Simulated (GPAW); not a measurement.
# Cl-CC-Cl chair monolayer: work function by functional and basis

Wanted: work functions and dipole of Cl-CC-Cl chair monolayer, with the cost of each level. Where a layer proves gapped, the work function hangs on where the smearing puts the Fermi level, and the band edges take its place.

Method: GPAW, PAW setups; layer in a repeated cell with vacuum, relaxation of atoms and in-plane cell, in the first sound run; inputs show where later runs differ, in GPAW 26.7.0.

### Step 1. The starting structure

The cell holds 4 atoms: 2 Cl and 2 C. Its edges and angles: a = 2.508 Å, b = 2.508 Å, c = 22.067 Å, α = 90.0°, β = 90.0°, γ = 120.0°. Vacuum lies along c.

### Step 2. Relaxation

The atoms are relaxed first, since the surface dipole, and with it the work function, follows the positions of the outer layers.

Input file run.py:

```python
import json
import numpy as np
from ase import Atoms
from ase.filters import FrechetCellFilter
from ase.optimize import BFGS
from gpaw import GPAW, PW

slab = Atoms(
    ['Cl', 'C', 'C', 'Cl'],
    positions=[
        [1.25400, 0.72400, 9.00000],
        [1.25400, 0.72400, 10.78000],
        [-0.00000, 1.44799, 11.28667],
        [-0.00000, 1.44799, 13.06667]],
    cell=[[2.508, 0.0, 0.0], [-1.254, 2.17199, 0.0], [0.0, 0.0, 22.0667]],
    pbc=[True, True, True])

slab.calc = GPAW(mode=PW(600), xc='PBE', kpts={'size': (12, 12, 1), 'gamma': True},
                 occupations={'name': 'fermi-dirac', 'width': 0.05}, nbands='160%',
                 convergence={'density': 1e-05}, maxiter=200,
                 symmetry={'tolerance': 1e-3}, txt='slab.txt')
result = {}
# The in-plane cell is free; stress needs a cell that repeats along all three vectors
path = []
opt = BFGS(FrechetCellFilter(slab, mask=[1, 1, 0, 0, 0, 1]), maxstep=0.2)
opt.attach(lambda: path.append((slab.get_potential_energy(), slab.positions.tolist(), slab.get_forces().tolist())))
result['relaxed'] = bool(opt.run(fmax=0.02, steps=45))
result['path'] = path
result['cell'] = slab.cell.tolist()
print('in-plane lattice', slab.cell.cellpar().round(4)[[0, 1, 5]])
energy = slab.get_potential_energy()
fermi = slab.calc.get_fermi_level()
v = slab.calc.get_electrostatic_potential().mean((0, 1)) - fermi
n = slab.calc.get_pseudo_density().mean((0, 1))
L = slab.cell[2, 2]
z = np.arange(len(v)) * L / len(v)
low, high = slab.positions[:, 2].min(), slab.positions[:, 2].max()
below, above = np.interp([low - 6.8, high + 6.8], z, v)
slopes = [np.interp(x, z, np.gradient(v, z)) for x in (low - 6.8, high + 6.8)]
eps = np.array([[slab.calc.get_eigenvalues(k, s) for k in range(len(slab.calc.get_ibz_k_points()))]
                for s in range(slab.calc.get_number_of_spins())]) - fermi
top, bottom = eps[eps < 0].max(), eps[eps > 0].min()
dipole = slab.get_dipole_moment()[2]
print(f'energy {energy:.4f} eV, Fermi level {fermi:.4f} eV, dipole {dipole:.5f} e A')
print(f'potential 6.8 A off the faces, from the Fermi level: lower {below:.4f} eV, upper {above:.4f} eV')
print(f'slope of the potential there: lower {slopes[0]:.5f}, upper {slopes[1]:.5f} eV/A')
print(f'nearest levels on the mesh: {top:.4f} and {bottom:.4f} eV')
print('magnetic moment', round(slab.get_magnetic_moment(), 3))
result.update(energy=energy, fermi=fermi, dipole=dipole, below=below, above=above, slopes=slopes, edges=[top, bottom],
              z=z.tolist(), v=v.tolist(), n=n.tolist(), positions=slab.positions.tolist(),
              forces=slab.get_forces(apply_constraint=False).tolist(), moments=slab.get_magnetic_moments().tolist())
json.dump(result, open('result.json', 'w'))
```

Command:

```sh
$ OMP_NUM_THREADS=1 OPENBLAS_NUM_THREADS=1 python run.py
```

Output:

```text
Step          Energy          fmax
BFGS:    0      -16.293545        4.529661
BFGS:    1      -16.984719        3.604479
BFGS:    2      -18.049167        1.359018
BFGS:    3      -18.235772        1.412951
BFGS:    4      -18.387982        1.480098
BFGS:    5      -18.672298        2.286977
BFGS:    6      -18.780738        1.987127
BFGS:    7      -18.975223        1.150800
BFGS:    8      -19.038103        0.349420
BFGS:    9      -19.048329        0.288184
BFGS:   10      -19.050960        0.140092
BFGS:   11      -19.051853        0.008475
in-plane lattice [  2.9121   2.9121 120.    ]
energy -19.0519 eV, Fermi level 0.3440 eV, dipole -0.00031 e A
potential 6.8 A off the faces, from the Fermi level: lower 3.1735 eV, upper 3.1752 eV
slope of the potential there: lower -0.00035, upper -0.00042 eV/A
nearest levels on the mesh: -0.7769 and 0.7300 eV
magnetic moment 0.0
```

Wall time 4.5 min (1 thread of Intel Xeon Platinum 8488C (Sapphire Rapids), shared host); peak memory 0.35 GiB.

This step gave:

| Item | Value |
| --- | --- |
| dipole along the normal | -3.09e-4 e·Å |
| levels nearest the Fermi level on the mesh | -0.7769, 0.7300 eV from the Fermi level |

Electrostatic potential energy of an electron (without an applied field's), less the Fermi level, planar mean against z:

```csv
z (Å),"electrostatic potential energy of an electron (without an applied field's), less the Fermi level, planar mean (eV)"
0,3.17
1,3.17
2,3.17
3,3.17
4,3.17
5,3.17
6,3.17
7,3.14
8,1.75
9,-23.2
10,-1.53
11,-18.2
12,-1.76
13,-23.0
14,1.35
15,3.13
16,3.18
17,3.18
18,3.18
19,3.18
20,3.18
21,3.17
```

The pseudo valence density, planar mean by z:

```csv
z (Å),"pseudo valence density, planar mean (e/Å³)"
6.0,6.7e-5
6.5,4.2e-4
7.0,0.00268
7.5,0.0176
8.0,0.112
8.5,0.479
9.0,0.621
9.5,0.526
10.0,0.296
10.5,0.480
11.0,0.788
11.5,0.526
12.0,0.291
12.5,0.483
13.0,0.626
13.5,0.538
14.0,0.140
14.5,0.0219
15.0,0.00331
15.5,5.4e-4
16.0,8.9e-5
16.5,1.5e-5
```

The relaxation lowered the energy of the cell by 2.76 eV (energies extrapolated to zero smearing; the optimiser's log prints free energies). The largest force left on a free atom is 0.0085 eV/Å.

### Step 3. Plane waves, PBE

The work function is the vacuum plateau of the electrostatic potential less the Fermi level; a dipole layer lets the two faces have plateaus of their own.

This step: GPAW, PAW setups; slab in vacuum (GPAW 26.7.0).

The cell differs from the one that the last finished run ended in (c 22.067 → 22.018 Å).

Changes to run.py since step 2:

```diff
@@ -3,4 +3,2 @@
 from ase import Atoms
-from ase.filters import FrechetCellFilter
-from ase.optimize import BFGS
 from gpaw import GPAW, PW
@@ -10,22 +8,15 @@
     positions=[
-        [1.25400, 0.72400, 9.00000],
-        [1.25400, 0.72400, 10.78000],
-        [-0.00000, 1.44799, 11.28667],
-        [-0.00000, 1.44799, 13.06667]],
-    cell=[[2.508, 0.0, 0.0], [-1.254, 2.17199, 0.0], [0.0, 0.0, 22.0667]],
-    pbc=[True, True, True])
+        [1.45606, 0.84066, 9.00000],
+        [1.45606, 0.84066, 10.75498],
+        [-0.00000, 1.68131, 11.26323],
+        [-0.00000, 1.68131, 13.01821]],
+    cell=[[2.91213, -0.0, 0.0], [-1.45606, 2.52197, 0.0], [0.0, 0.0, 22.0182]],
+    pbc=[True, True, False])
 
-slab.calc = GPAW(mode=PW(600), xc='PBE', kpts={'size': (12, 12, 1), 'gamma': True},
+slab.calc = GPAW(mode=PW(500), xc='PBE', kpts={'size': (12, 12, 1), 'gamma': True},
                  occupations={'name': 'fermi-dirac', 'width': 0.05}, nbands='160%',
                  convergence={'density': 1e-05}, maxiter=200,
+                 poissonsolver={'dipolelayer': 'xy'},
                  symmetry={'tolerance': 1e-3}, txt='slab.txt')
 result = {}
-# The in-plane cell is free; stress needs a cell that repeats along all three vectors
-path = []
-opt = BFGS(FrechetCellFilter(slab, mask=[1, 1, 0, 0, 0, 1]), maxstep=0.2)
-opt.attach(lambda: path.append((slab.get_potential_energy(), slab.positions.tolist(), slab.get_forces().tolist())))
-result['relaxed'] = bool(opt.run(fmax=0.02, steps=45))
-result['path'] = path
-result['cell'] = slab.cell.tolist()
-print('in-plane lattice', slab.cell.cellpar().round(4)[[0, 1, 5]])
 energy = slab.get_potential_energy()
```

Output:

```text
energy -19.0223 eV, Fermi level 0.3518 eV, dipole 0.00015 e A
potential 6.8 A off the faces, from the Fermi level: lower 3.1761 eV, upper 3.1733 eV
slope of the potential there: lower 0.00007, upper -0.00007 eV/A
nearest levels on the mesh: -0.7778 and 0.7293 eV
magnetic moment 0.0
```

Wall time 15 s (1 thread); peak memory 0.21 GiB.

This step gave:

* dipole along the normal: 1.51e-4 e·Å
* levels nearest the Fermi level on the mesh: -0.7778, 0.7293 eV from the Fermi level
* upper work function: 3.173 eV
* lower work function: 3.176 eV
* upper ionisation energy: 3.951 eV

The electrostatic potential energy of an electron (without an applied field's), less the Fermi level, planar mean by z:

```csv
z (Å),"electrostatic potential energy of an electron (without an applied field's), less the Fermi level, planar mean (eV)"
0,3.17
1,3.18
2,3.18
3,3.18
4,3.18
5,3.18
6,3.18
7,3.14
8,1.62
9,-23.3
10,-1.55
11,-18.2
12,-1.66
13,-23.1
14,1.51
15,3.13
16,3.17
17,3.17
18,3.17
19,3.17
20,3.17
21,3.17
```

The pseudo valence density, planar mean oscillates, so the rows of the table below give means over windows of 1 Å about each position, cut where the curve ends. Its maxima inside the range that stand out by 2 % of the span (Å: e/Å³): 8.8: 0.657, 9.2: 0.638, 11.0: 0.804, 12.8: 0.638, 13.2: 0.657. Its minima: 9.0: 0.620, 10.1: 0.296, 11.9: 0.296, 13.0: 0.620.

Pseudo valence density, planar mean against z; means over each step:

z (Å), pseudo valence density, planar mean (e/Å³) and a bar:
```
        5      0.000 
        6      0.000 
        7      0.005 
        8      0.174 ########
        9      0.605 ###########################
       10      0.372 #################
       11      0.672 ##############################
       12      0.372 #################
       13      0.605 ###########################
       14      0.184 ########
       15      0.005 
       16      0.000 
       17      0.000
```

The layer is gapped, so the Fermi level lies somewhere inside the gap, set by smearing and numerics, and these work functions are no property of the material; the band edges below the vacuum level are. The potential is flat to 7.1e-5 eV/Å where it is read, so the vacuum is wide enough.

### Step 4. Self-consistent run: xc = "RPBE"

The same geometry under RPBE, to see how far the functional moves the levels against the vacuum.

Changes to run.py since step 3:

```diff
@@ -15,3 +15,3 @@
 
-slab.calc = GPAW(mode=PW(500), xc='PBE', kpts={'size': (12, 12, 1), 'gamma': True},
+slab.calc = GPAW(mode=PW(500), xc='RPBE', kpts={'size': (12, 12, 1), 'gamma': True},
                  occupations={'name': 'fermi-dirac', 'width': 0.05}, nbands='160%',
```

Output:

```text
energy -17.5422 eV, Fermi level 0.4402 eV, dipole 0.00015 e A
potential 6.8 A off the faces, from the Fermi level: lower 3.0863 eV, upper 3.0835 eV
slope of the potential there: lower 0.00007, upper -0.00007 eV/A
nearest levels on the mesh: -0.7909 and 0.7414 eV
magnetic moment 0.0
```

Run time: 15 s. Hardware: 1 thread; peak memory 0.21 GiB.

Numbers from this step:

| Property | Result |
| --- | --- |
| levels nearest the Fermi level on the mesh | -0.7909, 0.7414 eV from the Fermi level |
| upper work function | 3.083 eV |
| lower work function | 3.086 eV |
| upper ionisation energy | 3.874 eV |

Electrostatic potential energy of an electron (without an applied field's), less the Fermi level, planar mean against z:

```csv
z (Å),"electrostatic potential energy of an electron (without an applied field's), less the Fermi level, planar mean (eV)"
0,3.08
1,3.09
2,3.09
3,3.09
4,3.09
5,3.09
6,3.09
7,3.05
8,1.54
9,-23.3
10,-1.65
11,-18.3
12,-1.76
13,-23.2
14,1.42
15,3.04
16,3.08
17,3.08
18,3.08
19,3.08
20,3.08
21,3.08
```

The pseudo valence density, planar mean oscillates, so the rows of the table below give means over windows of 1 Å about each position, cut where the curve ends. Its maxima inside the range that stand out by 2 % of the span (Å: e/Å³): 8.8: 0.657, 9.2: 0.638, 11.0: 0.805, 12.8: 0.638, 13.2: 0.657. Its minima: 9.0: 0.620, 10.1: 0.295, 11.9: 0.295, 13.0: 0.620.

Pseudo valence density, planar mean against z; means over each step:

z (Å), pseudo valence density, planar mean (e/Å³) and a bar:
```
        5      0.000 
        6      0.000 
        7      0.005 
        8      0.174 ########
        9      0.605 ###########################
       10      0.372 #################
       11      0.672 ##############################
       12      0.372 #################
       13      0.606 ###########################
       14      0.184 ########
       15      0.005 
       16      0.000 
       17      0.000
```

Force by atom:

```csv
atom,x (eV/Å),y (eV/Å),z (eV/Å),size
Cl1,0.000,0.000,-0.194,0.194
C2,0.000,0.000,0.020,0.020
C3,0.000,0.000,-0.020,0.020
Cl4,0.000,0.000,0.194,0.194
```

The highest filled level lies 0.791 eV under the Fermi level, so the ionisation energy from the upper face is 3.083 + 0.791 = 3.874 eV, against 3.951 eV in the base run.

### Step 5. Self-consistent run: xc = "LDA"

The same geometry under LDA, to see how far the functional moves the levels against the vacuum.

Changes to run.py since step 4:

```diff
@@ -15,3 +15,3 @@
 
-slab.calc = GPAW(mode=PW(500), xc='RPBE', kpts={'size': (12, 12, 1), 'gamma': True},
+slab.calc = GPAW(mode=PW(500), xc='LDA', kpts={'size': (12, 12, 1), 'gamma': True},
                  occupations={'name': 'fermi-dirac', 'width': 0.05}, nbands='160%',
```

Output:

```text
energy -22.0986 eV, Fermi level 0.1286 eV, dipole 0.00015 e A
potential 6.8 A off the faces, from the Fermi level: lower 3.4105 eV, upper 3.4076 eV
slope of the potential there: lower 0.00007, upper -0.00007 eV/A
nearest levels on the mesh: -0.7399 and 0.6980 eV
magnetic moment 0.0
```

It took 14 s on 1 thread; peak memory 0.2 GiB.

This step gave:

```yaml
dipole_along_the_normal: 1.52e-4 e·Å
levels_nearest_the_fermi_level_on_the_mesh: -0.7399, 0.6980 eV from the Fermi level
upper_work_function: 3.408 eV
lower_work_function: 3.410 eV
upper_ionisation_energy: 4.148 eV
```

The highest filled level lies 0.740 eV under the Fermi level, so the ionisation energy from the upper face is 3.408 + 0.740 = 4.148 eV, against 3.951 eV in the base run.

### Step 6. Self-consistent run: xc = "revPBE"

The same geometry under revPBE, to see how far the functional moves the levels against the vacuum.

Changes to run.py since step 5:

```diff
@@ -15,3 +15,3 @@
 
-slab.calc = GPAW(mode=PW(500), xc='LDA', kpts={'size': (12, 12, 1), 'gamma': True},
+slab.calc = GPAW(mode=PW(500), xc='revPBE', kpts={'size': (12, 12, 1), 'gamma': True},
                  occupations={'name': 'fermi-dirac', 'width': 0.05}, nbands='160%',
```

Output:

```text
energy -17.7166 eV, Fermi level 0.4375 eV, dipole 0.00015 e A
potential 6.8 A off the faces, from the Fermi level: lower 3.0823 eV, upper 3.0795 eV
slope of the potential there: lower 0.00007, upper -0.00007 eV/A
nearest levels on the mesh: -0.7901 and 0.7403 eV
magnetic moment 0.0
```

Run time: 15 s. Hardware: 1 thread; peak memory 0.2 GiB.

Numbers from this step:

```
dipole along the normal                    : 1.51e-4 e·Å
levels nearest the Fermi level on the mesh : -0.7901, 0.7403 eV from the Fermi level
upper work function                        : 3.080 eV
lower work function                        : 3.082 eV
upper ionisation energy                    : 3.870 eV
```

The highest filled level lies 0.790 eV under the Fermi level, so the ionisation energy from the upper face is 3.080 + 0.790 = 3.870 eV, against 3.951 eV in the base run.

### Step 7. OptPBE vdW: xc = "optPBE-vdW"

The same geometry under optPBE-vdW, to see how far the functional moves the levels against the vacuum (the van der Waals functionals take revPBE setups).

Changes to run.py since step 6:

```diff
@@ -15,3 +15,3 @@
 
-slab.calc = GPAW(mode=PW(500), xc='revPBE', kpts={'size': (12, 12, 1), 'gamma': True},
+slab.calc = GPAW(mode=PW(500), xc='optPBE-vdW', kpts={'size': (12, 12, 1), 'gamma': True},
                  occupations={'name': 'fermi-dirac', 'width': 0.05}, nbands='160%',
```

Output:

```text
energy -33.5138 eV, Fermi level 0.1501 eV, dipole 0.00015 e A
potential 6.8 A off the faces, from the Fermi level: lower 3.4152 eV, upper 3.4123 eV
slope of the potential there: lower 0.00007, upper -0.00007 eV/A
nearest levels on the mesh: -0.7650 and 0.7232 eV
magnetic moment 0.0
```

The job ended after 22 s (1 thread; peak memory 0.36 GiB).

Numbers from this step:

| Property | Result |
| --- | --- |
| levels nearest the Fermi level on the mesh | -0.7650, 0.7232 eV from the Fermi level |
| upper work function | 3.412 eV |
| lower work function | 3.415 eV |
| upper ionisation energy | 4.177 eV |

The highest filled level lies 0.765 eV under the Fermi level, so the ionisation energy from the upper face is 3.412 + 0.765 = 4.177 eV, against 3.951 eV in the base run.

### Step 8. Self-consistent run: xc = "vdW-DF2"

The same geometry under vdW-DF2, to see how far the functional moves the levels against the vacuum (the van der Waals functionals take revPBE setups).

Changes to run.py since step 7:

```diff
@@ -15,3 +15,3 @@
 
-slab.calc = GPAW(mode=PW(500), xc='optPBE-vdW', kpts={'size': (12, 12, 1), 'gamma': True},
+slab.calc = GPAW(mode=PW(500), xc='vdW-DF2', kpts={'size': (12, 12, 1), 'gamma': True},
                  occupations={'name': 'fermi-dirac', 'width': 0.05}, nbands='160%',
```

Output:

```text
energy -91.5631 eV, Fermi level -0.5689 eV, dipole 0.00015 e A
potential 6.8 A off the faces, from the Fermi level: lower 4.1782 eV, upper 4.1754 eV
slope of the potential there: lower -0.00291, upper 0.00291 eV/A
nearest levels on the mesh: -0.2315 and 0.1884 eV
magnetic moment 0.0
```

Wall time 2.1 min (1 thread); peak memory 0.37 GiB.

This step gave:

```yaml
levels_nearest_the_fermi_level_on_the_mesh: -0.2315, 0.1884 eV from the Fermi level
upper_work_function: 4.175 eV
lower_work_function: 4.178 eV
upper_ionisation_energy: 4.407 eV
```

The highest filled level lies 0.232 eV under the Fermi level, so the ionisation energy from the upper face is 4.175 + 0.232 = 4.407 eV, against 3.951 eV in the base run. The gap on the mesh falls from 1.51 to 0.420 eV, more than a change of this kind should bring; an empty state of the vacuum under the conduction band is the likely cause.

[end of part 1 of 2]

[Logs are printed without paths, hosts, clocks, repeated set-up lines and the standing remarks that a program may print on its own settings, such as how far it seeks lower states.]

[Hosts, paths, dates, database ids (printed as entryN), source tags and the programs' standing remarks are cut or masked in the printed files.]
